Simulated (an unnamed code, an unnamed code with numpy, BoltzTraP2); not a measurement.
# Carriers in LiCuBr2 (invented, CuAu-ordered zincblende type), part 2 of 2

Aim: where do the bands of LiCuBr2 (invented, CuAu-ordered zincblende type) have their extrema, how heavy are electrons and holes, and what Seebeck coefficient follows?

unnamed code; DFT PBEsol, scalar-relativistic, plane waves, PAW.

So far, gap on the ground-state mesh (eV): step 2 (a first look on a coarse mesh) 1.37; step 3 (relaxation) 1.65; step 5 (tighter thresholds) 1.66; step 7 (curvature at the band edges) 1.66.

## Step 9: The same bands in BoltzTraP2

A public code on the same bands checks the own sums.

This step: DFT PBEsol, scalar-relativistic, plane waves, PAW; rigid bands, constant relaxation time (BoltzTraP2 26.3.1).

On the command line:

```sh
> btp2 -vv -n 2 interpolate -m 5 -e -0.1 -E 0.1 boltztrap.boltztrap
> btp2 -vv -n 2 integrate interpolation.bt2 200:900:200
```

Elapsed: 7 s, on 2 threads of Arm Neoverse N1, shared host; peak memory 0.5 GiB.

Resolved: 1.6 or more steps of the interpolation mesh to the thermal or Fermi wavevector, and some 400 points in the thermal shell; interpolated between the rows of .condtens and .halltens to the stated doping; y agrees with x. Transport, by row, the first 40 of 48 rows:

```tsv
T (K)	doping (cm^-3, + holes)	mu - E_VBM (eV)	S x (uV/K)	S z (uV/K)	sigma/tau x (1/(Ω m s))	sigma/tau z (1/(Ω m s))	kappa_e/tau x (W/(m K s))	kappa_e/tau z (W/(m K s))	R_H xyz, B along z (cm³/C)	resolved by the mesh
200	-1.00e21	2.586	-20.2	-32.7	6.11e19	4.85e19	2.39e14	2.50e14	-0.00543	no
200	-3.00e20	2.142	3.9	9.7	2.10e19	1.78e19	9.85e13	1.02e14	-0.0205	no
200	-1.00e20	1.911	-16	-11.1	9.34e18	8.88e18	3.86e13	3.68e13	-0.0577	no
200	-3.00e19	1.776	-70.2	-60.3	3.39e18	3.17e18	9.62e12	9.77e12	-0.173	no
200	-1.00e19	1.71	-100.6	-98.6	8.81e17	8.42e17	4.55e12	4.59e12	-0.695	no
200	-1.00e18	1.645	-276.9	-276.2	9.78e16	9.80e16	3.21e11	3.00e11	-6.48	no
200	1.00e18	0.0786	611.7	600.3	1.76e16	6.76e15	6.63e10	2.59e10	4.92	yes
200	1.00e19	0.0384	413.8	403.8	1.76e17	6.72e16	6.71e11	2.57e11	0.489	yes
200	3.00e19	0.0182	320.5	312.8	5.28e17	2.00e17	2.04e12	7.57e11	0.162	yes
200	1.00e20	-0.0066	223.3	219.1	1.74e18	6.45e17	6.96e12	2.42e12	0.0473	yes
200	3.00e20	-0.035	147.9	142.5	4.89e18	1.81e18	2.06e13	6.79e12	0.0151	yes
200	1.00e21	-0.0796	88.6	72.5	1.39e19	4.89e18	6.43e13	1.86e13	0.00453	yes
400	-1.00e21	2.582	-18.2	-20.7	5.56e19	5.06e19	5.11e14	5.20e14	-0.00585	yes
400	-3.00e20	2.141	-25.2	-25.7	2.11e19	1.98e19	2.15e14	2.14e14	-0.0209	no
400	-1.00e20	1.908	-53.7	-52.2	8.59e18	8.18e18	7.49e13	7.25e13	-0.0612	no
400	-3.00e19	1.767	-106.4	-106	2.83e18	2.67e18	2.22e13	2.17e13	-0.203	no
400	-1.00e19	1.693	-184.8	-182	9.30e17	8.96e17	7.46e12	7.26e12	-0.641	no
400	-1.00e18	1.595	-367.8	-364.3	9.41e16	9.19e16	7.26e11	7.04e11	-6.47	no
400	1.00e18	0.2012	727.3	699.7	1.45e16	4.91e15	1.17e11	2.74e10	4.66	yes
400	1.00e19	0.1216	529.4	501.6	1.45e17	4.90e16	1.18e12	2.75e11	0.465	yes
400	3.00e19	0.0832	435.6	407.6	4.33e17	1.46e17	3.53e12	8.20e11	0.155	yes
400	1.00e20	0.0398	334.9	306.1	1.43e18	4.77e17	1.17e13	2.69e12	0.0461	yes
400	3.00e20	-0.0032	248.2	216.8	4.14e18	1.35e18	3.45e13	7.73e12	0.0151	yes
400	1.00e21	-0.0595	166.9	126.6	1.26e19	3.78e18	1.09e14	2.32e13	0.00436	yes
600	-1.00e21	2.578	-23.8	-23.2	5.44e19	5.14e19	7.77e14	7.63e14	-0.00594	yes
600	-3.00e20	2.137	-42.7	-43.2	2.13e19	2.04e19	3.06e14	3.00e14	-0.0207	no
600	-1.00e20	1.9	-80.7	-80.9	8.31e18	7.94e18	1.09e14	1.05e14	-0.0622	no
600	-3.00e19	1.752	-148.3	-148.5	2.70e18	2.57e18	3.23e13	3.11e13	-0.208	no
600	-1.00e19	1.665	-231.1	-229.8	9.16e17	8.78e17	1.04e13	1.01e13	-0.632	no
600	-1.00e18	1.532	-422.4	-420.3	9.22e16	8.90e16	1.03e12	1.00e12	-6.37	no
600	1.00e18	0.3439	798.9	757.2	1.24e16	3.55e15	1.39e11	2.94e10	4.3	yes
600	1.00e19	0.2247	600.8	558.9	1.24e17	3.55e16	1.40e12	2.94e11	0.43	yes
600	3.00e19	0.1675	506.5	464.6	3.71e17	1.06e17	4.19e12	8.81e11	0.143	yes
600	1.00e20	0.1041	404.2	361.9	1.23e18	3.48e17	1.39e13	2.92e12	0.0427	yes
600	3.00e20	0.044	313.3	270.1	3.62e18	1.00e18	4.10e13	8.63e12	0.014	yes
600	1.00e21	-0.0286	220.9	175.6	1.15e19	2.94e18	1.30e14	2.76e13	0.00397	yes
800	-1.00e21	2.573	-31.1	-29.5	5.39e19	5.15e19	1.04e15	9.97e14	-0.00597	yes
800	-3.00e20	2.13	-57.3	-57.9	2.12e19	2.04e19	3.90e14	3.78e14	-0.0207	yes
800	-1.00e20	1.889	-104.3	-105	8.14e18	7.80e18	1.38e14	1.33e14	-0.0625	no
800	-3.00e19	1.73	-181.4	-181.7	2.62e18	2.50e18	4.08e13	3.93e13	-0.209	no
```

Where its mesh resolves the carriers it lies within 2 µV/K of the own sums, in the mean over directions.

## Step 10: Transport again, with the gap or the interpolation changed

Another number of star functions tests whether the interpolation has settled.

This step: DFT PBEsol, scalar-relativistic, plane waves, PAW (unnamed code with numpy post-processing).

Numbers from this step:

- hole density-of-states mass at 300 K: 3.97 m_e, all valleys
- electron density-of-states mass at 300 K: 0.281 m_e, all valleys; rough where light

Mean of the diagonal. Seebeck coefficient against n-type doping:

```tsv
n-type doping (cm^-3)	300 K (μV/K)	600 K (μV/K)	900 K (μV/K)
1.0e17	-527	-619	-674
1.0e18	-330	-422	-477
3.0e18	-240	-328	-383
1.0e19	-	-230	-282
3.0e19	-	-149	-196
1.0e20	-40.4	-80.8	-115
3.0e20	-23.4	-43.5	-64.6
1.0e21	-11.7	-22.5	-
```

Mean of the diagonal. Seebeck coefficient against p-type doping:

```tsv
p-type doping (cm^-3)	300 K (μV/K)	600 K (μV/K)	900 K (μV/K)
1.0e17	868	983	972
1.0e18	670	785	845
3.0e18	575	690	751
1.0e19	472	587	647
3.0e19	378	492	553
1.0e20	279	390	449
3.0e20	196	299	356
1.0e21	121	206	257
```

Settings: bands on 14×14×10 points, 595 star functions (2 a point), sums on 60×60×42; no shift of the gap.

For p-type 1e18 cm⁻³ at 900 K the Seebeck coefficient goes from 845 to 845 µV/K.

## Step 11: Summary of results

```json
{"gap": "1.656 eV, direct", "valence-band maximum": "Γ", "conduction-band minimum": "Γ", "electron masses (mₑ)": "0.27, 0.27, 0.285", "hole masses along [100], from the top branch down (mₑ)": "4.99, 0.492, 1.42", "hole masses along [001], from the top branch down (mₑ)": "2.88, 2.88, 0.966", "Seebeck coefficient at 300 K, p-type 1e19 cm⁻³ (x, y, z)": "478, 478, 462 µV/K"}
```

In words: LiCuBr2 (invented, CuAu-ordered zincblende type) has a direct gap of 1.66 eV at this level, from Γ to Γ, with conductivity masses of 0.28 mₑ (from the curvature) for electrons and 2.2 mₑ (thermal average) for holes. The conduction valley is nearly isotropic. The valence top is 2-fold degenerate, so holes have several branches whose masses depend on direction. At 1e20 cm⁻³ and 300 K the power factor over τ is larger for holes, by a factor of 6.8; equal relaxation times are assumed, which favours heavy bands. BoltzTraP2 and the finer own interpolation differ by 0 µV/K in the median over 7 shared points, 1 at most. Between 1e17 and 1e18 cm⁻³ the Seebeck coefficient of holes falls by 198 µV/K, the (k/e) ln 10 = 198 µV/K a decade of a non-degenerate gas. Semilocal functionals usually give gaps that are too small, and light masses that are too light along with them. Spin–orbit coupling is left out, which can shift and split bands of the heavier elements. The structure was built on a prototype and is not known to exist; its stability against other structures was not tested.

[Launcher and loader lines and one remark on files are left out of these logs.]

[Logs are printed without paths, hosts, clocks, repeated set-up lines and the standing remarks that a program may print on its own settings, such as how far it seeks lower states.]

[Hosts, paths, dates, database ids (printed as entryN), source tags and the programs' standing remarks are cut or masked in the printed files.]
